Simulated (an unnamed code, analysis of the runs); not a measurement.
# Scatterers in a linear Na chain, part 3 of 3

Wanted: T(E), conductance and thermopower of the chain with each of a few defects.

unnamed code; DFT PBE, plane waves, PAW; relaxation of a chain's period (the session's first sound run).

So far, conductance of the junction (G₀): step 5 (transmission, 14 atoms, spin none, defect HH set into the chain) 0.172; step 8 (transmission between the leads, 12 atoms, spin collinear, defect one Na …) 0.615.

## Step 11: Transmission between the leads, 16 atoms, spin none, defect CCCC set into the chain

This step: DFT PBE, plane waves, PAW; transmission of a junction in a chain (unnamed code).

The transmission is computed for this geometry, without spin, unlike the transmission run before.

The input, input.yaml:

```yaml
crystal:
  lattice:
    - [7.5, 0.0, 0.0]
    - [0.0, 7.5, 0.0]
    - [0.0, 0.0, 45.7557586644]
  atoms:
    - { symbol: Na, position: [0.5, 0.5, 0.0] }
    - { symbol: Na, position: [0.5, 0.5, 0.073643478] }
    - { symbol: Na, position: [0.5, 0.5, 0.147286957] }
    - { symbol: Na, position: [0.5, 0.5, 0.220930435] }
    - { symbol: Na, position: [0.5, 0.5, 0.2950960344] }
    - { symbol: Na, position: [0.5, 0.5, 0.3653334723] }
    - { symbol: Na, position: [0.5, 0.5, 0.4461699724] }
    - { symbol: Na, position: [0.5, 0.5, 0.6281077047] }
    - { symbol: Na, position: [0.5, 0.5, 0.7089074734] }
    - { symbol: Na, position: [0.5, 0.5, 0.779069565] }
    - { symbol: Na, position: [0.5, 0.5, 0.852713043] }
    - { symbol: Na, position: [0.5, 0.5, 0.926356522] }
    - { symbol: C, position: [0.5, 0.5, 0.4950194965] }
    - { symbol: C, position: [0.5, 0.5, 0.5223952233] }
    - { symbol: C, position: [0.5, 0.5, 0.5519015408] }
    - { symbol: C, position: [0.5, 0.5, 0.5792778413] }
kpoints:
  mp_grid: { grid: [1, 1, 3] }
scf:
  occupations: { method: fermi_dirac, width: 0.05 }
hamiltonian:
  xc: pbe
output:
  transmission:
    e_range: [-2, 2]
    de: 0.035
    kmesh: [1, 1]
    reduced_basis: true
    leads: [[11, 0]]
  dos: { projected: true, e_range: [-4, 3] }
  write_potential: true
  write_density: true
  volumetric_format: npy
```

On the command line:

```sh
dft run input.yaml --threads 4 --pin off --max-ram 8192MiB --backend cpu --events-out ev --progress --plain --runs-dir out
```

Wall time 25 s (4 threads of Intel Xeon 6975P-C (Granite Rapids), shared host); peak memory 2.2 GiB; 90 s of CPU time.

Numbers from this step:

```yaml
energy_at_zero_smearing: -18829.1398 eV
transmission_at_the_energy_nearest_the_fermi_level_one_spin: 1.88e-4
step_of_the_lead_s_hamiltonian: 18.3 meV
conductance_of_the_junction: 1.85e-4 G₀
```

The transmission, one spin by energy, zero at the Fermi level:

| energy (eV) | transmission, one spin |
| --- | --- |
| -2.00 | 0 |
| -1.90 | 0 |
| -1.79 | 0 |
| -1.69 | 0 |
| -1.58 | 0 |
| -1.48 | 0 |
| -1.37 | 0 |
| -1.23 | 0 |
| -1.12 | 0 |
| -1.02 | 0 |
| -0.92 | 0 |
| -0.81 | 4.7e-5 |
| -0.70 | 8.6e-5 |
| -0.60 | 9.9e-5 |
| -0.49 | 9.8e-5 |
| -0.39 | 1.1e-4 |
| -0.28 | 1.3e-4 |
| -0.18 | 1.7e-4 |
| -0.07 | 1.9e-4 |
| -0.04 | 1.9e-4 |
| -0.01 | 1.9e-4 |
| 0.07 | 1.8e-4 |
| 0.17 | 1.6e-4 |
| 0.28 | 1.5e-4 |
| 0.38 | 1.6e-4 |
| 0.48 | 1.7e-4 |
| 0.59 | 1.9e-4 |
| 0.69 | 2.0e-4 |
| 0.80 | 2.1e-4 |
| 0.91 | 2.1e-4 |
| 1.01 | 2.0e-4 |
| 1.11 | 2.0e-4 |
| 1.22 | 1.9e-4 |
| 1.36 | 1.9e-4 |
| 1.47 | 1.8e-4 |
| 1.57 | 1.7e-4 |
| 1.68 | 1.5e-4 |
| 1.78 | 1.3e-4 |
| 1.89 | 9.9e-5 |
| 1.99 | 6.1e-5 |

The open channels of the lead, one spin by energy, zero at the Fermi level:

| energy (eV) | open channels of the lead, one spin |
| --- | --- |
| -0.915 | 0 |
| -0.810 | 1 |
| -0.705 | 1 |
| -0.600 | 1 |
| -0.495 | 1 |
| -0.390 | 1 |
| -0.285 | 1 |
| -0.215 | 1 |
| -0.110 | 1 |
| -0.005 | 1 |
| 0.100 | 1 |
| 0.205 | 1 |
| 0.310 | 1 |
| 0.415 | 1 |
| 0.485 | 1 |
| 0.590 | 1 |
| 0.695 | 1 |
| 0.800 | 1 |
| 0.905 | 1 |
| 1.010 | 1 |
| 1.115 | 1 |
| 1.185 | 1 |
| 1.290 | 1 |
| 1.395 | 1 |
| 1.500 | 1 |
| 1.605 | 1 |
| 1.710 | 1 |
| 1.815 | 1 |
| 1.885 | 1 |

Projected DOS an atom over height of the atomic layer and energy from the Fermi level. Layers: Na Na Na Na Na Na Na C C C C Na Na Na Na Na (hydrogen named only where alone); broadened by a Gaussian of 0.15 eV, since few k-points sample the long cell.

Values in states/eV, 22 rows by 16 columns, each cell a mean:
```
0.36 0.36 0.37 0.26 0.09 0.08 0.45 0.05 0.00 0.00 0.05 0.45 0.08 0.09 0.27 0.38
0.17 0.17 0.52 0.68 0.34 0.02 0.49 0.06 0.00 0.00 0.06 0.49 0.02 0.35 0.68 0.51
0.50 0.50 0.18 0.55 0.68 0.09 0.42 0.05 0.00 0.00 0.05 0.42 0.09 0.68 0.55 0.18
0.47 0.47 0.25 0.29 0.68 0.19 0.30 0.04 0.00 0.00 0.04 0.30 0.19 0.68 0.28 0.26
0.39 0.39 0.79 0.14 0.71 0.52 0.27 0.07 0.02 0.02 0.07 0.27 0.51 0.70 0.14 0.79
0.59 0.59 0.56 0.69 0.39 0.94 0.24 1.11 0.49 0.49 1.11 0.24 0.94 0.38 0.69 0.56
0.72 0.72 0.49 1.02 0.18 1.27 0.17 3.31 1.49 1.49 3.31 0.18 1.28 0.18 1.02 0.50
0.74 0.74 0.99 0.61 0.63 1.33 0.11 1.10 0.49 0.49 1.10 0.11 1.32 0.62 0.60 1.00
1.28 1.28 1.15 1.04 1.58 1.22 0.06 0.05 0.02 0.02 0.05 0.06 1.21 1.56 1.03 1.15
1.05 1.05 1.06 1.20 1.15 0.57 0.02 0.01 0.00 0.00 0.01 0.02 0.58 1.18 1.22 1.06
0.17 0.17 0.18 0.18 0.14 0.06 0.00 0.00 0.00 0.00 0.00 0.00 0.06 0.15 0.19 0.18
0.00 0.00 0.00 0.00 0.00 0.00 0.00 0.02 0.00 0.00 0.02 0.00 0.00 0.00 0.00 0.00
0.00 0.00 0.00 0.00 0.00 0.00 0.10 0.63 0.04 0.04 0.63 0.10 0.00 0.00 0.00 0.00
0.00 0.00 0.00 0.00 0.00 0.00 0.37 2.31 0.14 0.14 2.31 0.37 0.00 0.00 0.00 0.00
0.00 0.00 0.00 0.00 0.00 0.00 0.36 2.57 0.21 0.21 2.57 0.36 0.00 0.00 0.00 0.00
0.00 0.00 0.00 0.00 0.00 0.00 0.14 1.62 1.73 1.73 1.62 0.14 0.00 0.00 0.00 0.00
0.00 0.00 0.00 0.00 0.00 0.00 0.01 1.26 3.29 3.29 1.26 0.01 0.00 0.00 0.00 0.00
0.00 0.00 0.00 0.00 0.00 0.00 0.00 0.25 0.68 0.68 0.25 0.00 0.00 0.00 0.00 0.00
0.00 0.00 0.00 0.00 0.00 0.00 0.00 0.00 0.01 0.01 0.00 0.00 0.00 0.00 0.00 0.00
0.00 0.00 0.00 0.00 0.00 0.00 0.00 0.00 0.00 0.00 0.00 0.00 0.00 0.00 0.00 0.00
0.00 0.00 0.00 0.00 0.00 0.00 0.00 0.00 0.00 0.00 0.00 0.00 0.00 0.00 0.00 0.00
0.00 0.00 0.00 0.00 0.00 0.00 0.00 0.00 0.00 0.00 0.00 0.00 0.00 0.00 0.00 0.00
```
Columns: height of the atomic layer (Å) from 0 to 42.4 (not evenly spaced); rows upwards: energy from the Fermi level (eV) from -3.98 to 1.47.

The conductance is 1.9e-4 G₀, with 1 channel a spin open in the lead. The lead's Hamiltonian steps by 18.3 meV, which the program lets pass, though it counts in the error estimate.

## Step 12: Landauer integrals, 16 atoms

This step: Landauer integrals over the computed T(E), interpolated linearly between its energies (analysis of the runs above).

This step gave:

```yaml
conductance_at_300_k_interpolated_from_t_e: 1.85e-4 G₀
thermopower_at_300_k: 3.600 μV/K
lorenz_number_over_l0: 0.9723
```

T(E) held rigid; rough near sharp steps of T(E). Table of conductance at 300 K by shift of the leads' level:

| shift of the leads' level (eV) | conductance at 300 K (G₀) |
| --- | --- |
| -0.90 | 5.4e-6 |
| -0.80 | 4.8e-5 |
| -0.65 | 9.3e-5 |
| -0.55 | 9.8e-5 |
| -0.40 | 1.1e-4 |
| -0.30 | 1.3e-4 |
| -0.15 | 1.8e-4 |
| -0.05 | 1.9e-4 |
| 0.05 | 1.8e-4 |
| 0.20 | 1.6e-4 |
| 0.30 | 1.6e-4 |
| 0.45 | 1.7e-4 |
| 0.55 | 1.8e-4 |
| 0.70 | 2.0e-4 |
| 0.80 | 2.1e-4 |
| 0.90 | 2.1e-4 |
| 1.05 | 2.0e-4 |
| 1.15 | 2.0e-4 |
| 1.30 | 1.9e-4 |
| 1.40 | 1.8e-4 |
| 1.55 | 1.7e-4 |
| 1.65 | 1.5e-4 |

T(E) held rigid; rough near sharp steps of T(E). Thermopower at 300 K against shift of the leads' level:

shift of the leads' level (eV), thermopower at 300 K (μV/K) and a bar from the least value:
```
    -0.95       -419 
    -0.85       -148 ###################
    -0.75        -38 ###########################
    -0.70        -20 ############################
    -0.60         -4 #############################
    -0.50         -2 #############################
    -0.40        -11 #############################
    -0.30        -17 ############################
    -0.25        -16 ############################
    -0.15        -10 #############################
    -0.05          0 #############################
     0.05          6 ##############################
     0.15          5 ##############################
     0.20          4 ##############################
     0.30         -1 #############################
     0.40         -5 #############################
     0.50         -6 #############################
     0.55         -6 #############################
     0.65         -4 #############################
     0.75         -2 #############################
     0.85          1 #############################
     0.95          2 ##############################
     1.00          2 ##############################
     1.10          2 ##############################
     1.20          2 ##############################
     1.30          2 ##############################
     1.40          3 ##############################
     1.45          4 ##############################
     1.55          6 ##############################
     1.65          8 ##############################
```

The two levels move by half the bias each and T(E) is held rigid. The current from the zero-bias T(E) by bias:

| bias (V) | current from the zero-bias T(E) (μA) |
| --- | --- |
| 0.000 | 0 |
| 0.100 | 0.00143 |
| 0.200 | 0.00283 |
| 0.300 | 0.00418 |
| 0.400 | 0.00546 |
| 0.500 | 0.00667 |
| 0.600 | 0.00781 |
| 0.700 | 0.00889 |
| 0.800 | 0.00994 |
| 0.900 | 0.0110 |
| 1.000 | 0.0120 |
| 1.100 | 0.0131 |
| 1.200 | 0.0142 |
| 1.300 | 0.0154 |
| 1.400 | 0.0165 |
| 1.500 | 0.0176 |
| 1.600 | 0.0186 |
| 1.700 | 0.0196 |
| 1.800 | 0.0204 |
| 1.900 | 0.0212 |
| 2.000 | 0.0220 |

The thermopower is 3.60 μV/K. The Lorenz ratio is 0.97, where the Wiedemann-Franz law gives 1. Moving the level by up to 0.1 eV either way gives -4.7 to 6.3 μV/K.

## Step 13: A varied input: output.transmission.temperature = 600.0

This step: DFT PBE, plane waves, PAW; transmission of a junction in a chain; changed: output.transmission.temperature = 600.0 (unnamed code).

System of this step: linear Na chain, HH set into the chain. The cell holds 14 atoms: 12 Na and 2 H. Cell: a = 7.500 Å, b = 7.500 Å, c = 41.941 Å, α = 90.0°, β = 90.0°, γ = 90.0°. Regions: held atoms, 7 atoms (7 Na); free atoms, 7 atoms (5 Na and 2 H). Vacuum lies along a and b. The structure's axis is c.

The atoms of the transmission run (HH set into the chain) are kept and the input is varied, to see whether the result depends on it. The ELF is not written this time.

The input, input.yaml:

```yaml
crystal:
  lattice:
    - [7.5, 0.0, 0.0]
    - [0.0, 7.5, 0.0]
    - [0.0, 0.0, 41.9407586644]
  atoms:
    - { symbol: Na, position: [0.5, 0.5, 0.0] }
    - { symbol: Na, position: [0.5, 0.5, 0.08034221] }
    - { symbol: Na, position: [0.5, 0.5, 0.160684419] }
    - { symbol: Na, position: [0.5, 0.5, 0.241026629] }
    - { symbol: Na, position: [0.5, 0.5, 0.3159886011] }
    - { symbol: Na, position: [0.5, 0.5, 0.394146011] }
    - { symbol: Na, position: [0.5, 0.5, 0.4677600171] }
    - { symbol: Na, position: [0.5, 0.5, 0.6072068216] }
    - { symbol: Na, position: [0.5, 0.5, 0.6809267067] }
    - { symbol: Na, position: [0.5, 0.5, 0.758973371] }
    - { symbol: Na, position: [0.5, 0.5, 0.839315581] }
    - { symbol: Na, position: [0.5, 0.5, 0.91965779] }
    - { symbol: H, position: [0.5, 0.5, 0.528178281] }
    - { symbol: H, position: [0.5, 0.5, 0.5463849559] }
kpoints:
  mp_grid: { grid: [1, 1, 3] }
scf:
  occupations: { method: fermi_dirac, width: 0.05 }
hamiltonian:
  xc: pbe
output:
  transmission:
    e_range: [-2, 2]
    de: 0.035
    kmesh: [1, 1]
    reduced_basis: true
    leads: [[11, 0]]
    temperature: 600.0
  dos: { projected: true, e_range: [-4, 3] }
  write_potential: true
  write_density: true
  volumetric_format: npy
```

It took 17 s on 4 threads; peak memory 1.9 GiB.

Numbers from this step:

| Quantity | Value |
| --- | --- |
| energy at zero smearing | -17862.7042 eV |
| transmission at the energy nearest the Fermi level, one spin | 0.1738 |
| step of the lead's Hamiltonian | 5 meV |
| conductance of the junction | 0.1673 G₀ |

Transmission, one spin against energy, zero at the Fermi level:

energy (eV), transmission, one spin and a bar:
```
   -2.000      0.000 
   -1.895      0.000 
   -1.790      0.000 
   -1.685      0.000 
   -1.615      0.000 
   -1.510      0.000 
   -1.405      0.000 
   -1.300      0.000 
   -1.195      0.000 
   -1.090      0.000 
   -0.985      0.000 
   -0.915      0.000 
   -0.810      0.081 ########
   -0.705      0.066 #######
   -0.600      0.096 ##########
   -0.495      0.117 ############
   -0.390      0.117 ############
   -0.285      0.125 #############
   -0.215      0.139 ##############
   -0.110      0.164 #################
   -0.005      0.174 ##################
    0.100      0.164 #################
    0.205      0.150 ###############
    0.310      0.143 ###############
    0.415      0.147 ###############
    0.485      0.155 ################
    0.590      0.171 #################
    0.695      0.188 ###################
    0.800      0.201 ####################
    0.905      0.208 #####################
    1.010      0.214 ######################
    1.115      0.222 #######################
    1.185      0.229 #######################
    1.290      0.245 #########################
    1.395      0.263 ###########################
    1.500      0.279 #############################
    1.605      0.290 ##############################
    1.710      0.294 ##############################
    1.815      0.292 ##############################
    1.885      0.291 ##############################
```

Open channels of the lead, one spin against energy, zero at the Fermi level:

energy (eV), open channels of the lead, one spin and a bar:
```
    -2.00       0.00 
    -1.90       0.00 
    -1.79       0.00 
    -1.69       0.00 
    -1.58       0.00 
    -1.48       0.00 
    -1.37       0.00 
    -1.23       0.00 
    -1.12       0.00 
    -1.02       0.00 
    -0.92       0.00 
    -0.81       1.00 ##############################
    -0.70       1.00 ##############################
    -0.60       1.00 ##############################
    -0.49       1.00 ##############################
    -0.39       1.00 ##############################
    -0.28       1.00 ##############################
    -0.18       1.00 ##############################
    -0.07       1.00 ##############################
    -0.01       1.00 ##############################
     0.07       1.00 ##############################
     0.17       1.00 ##############################
     0.28       1.00 ##############################
     0.38       1.00 ##############################
     0.48       1.00 ##############################
     0.59       1.00 ##############################
     0.69       1.00 ##############################
     0.80       1.00 ##############################
     0.91       1.00 ##############################
     1.01       1.00 ##############################
     1.11       1.00 ##############################
     1.22       1.00 ##############################
     1.36       1.00 ##############################
     1.47       1.00 ##############################
     1.57       1.00 ##############################
     1.68       1.00 ##############################
     1.78       1.00 ##############################
     1.89       1.00 ##############################
     1.99       1.00 ##############################
```

It took 17 s against 17 s for the run it varies, and the conductance is 0.167 G₀ against 0.172 G₀.

Side by side:

| quantity | this run | the run it varies | difference |
| --- | --- | --- | --- |
| conductance of the junction (G₀) | 0.16729 | 0.17177 | -0.00448 |

## Step 14: Results

| Property | Result |
| --- | --- |
| conductance of the perfect wire | 1.000 G₀ |
| conductance, HH set into the chain | 0.172 G₀ |
| thermopower, HH set into the chain | 0.409 μV/K |
| conductance, one Na replaced by Hf | 0.615 G₀ |
| thermopower, one Na replaced by Hf | -0.648 μV/K |
| spin polarisation of T at the Fermi level, one Na replaced by Hf | 27.3 % |
| conductance, CCCC set into the chain | 1.9e-4 G₀ |
| thermopower, CCCC set into the chain | 3.60 μV/K |

**Reading.** The lowest conductance comes with CCCC set into the chain (1.9e-4 G₀) and the highest with one Na replaced by Hf (0.615 G₀). With HH set into the chain, 17 % of the conductance of that run's own lead (1.000 G₀) is left, so it blocks most of the current. With one Na replaced by Hf, 62 % of the conductance of that run's own lead (1.000 G₀) is left. With CCCC set into the chain, 0 % of the conductance of that run's own lead (1.000 G₀) is left, so it blocks most of the current. Transport is coherent and elastic here: the atoms are frozen, so scattering by vibrations plays no part. Spin-orbit coupling is left out, which matters for the bands of heavy atoms. No search over magnetic orders was made; another may lie lower. In 1 run the program finds the step of the lead's Hamiltonian too large, so longer leads may change the transmission. The lead's cell of one atom keeps the chain straight and evenly spaced; a zigzag or dimerised form may lie lower.

[Logs are printed without paths, hosts, clocks, repeated set-up lines and the standing remarks that a program may print on its own settings, such as how far it seeks lower states.]

[Hosts, paths, dates, database ids (printed as entryN), source tags and the programs' standing remarks are cut or masked in the printed files.]
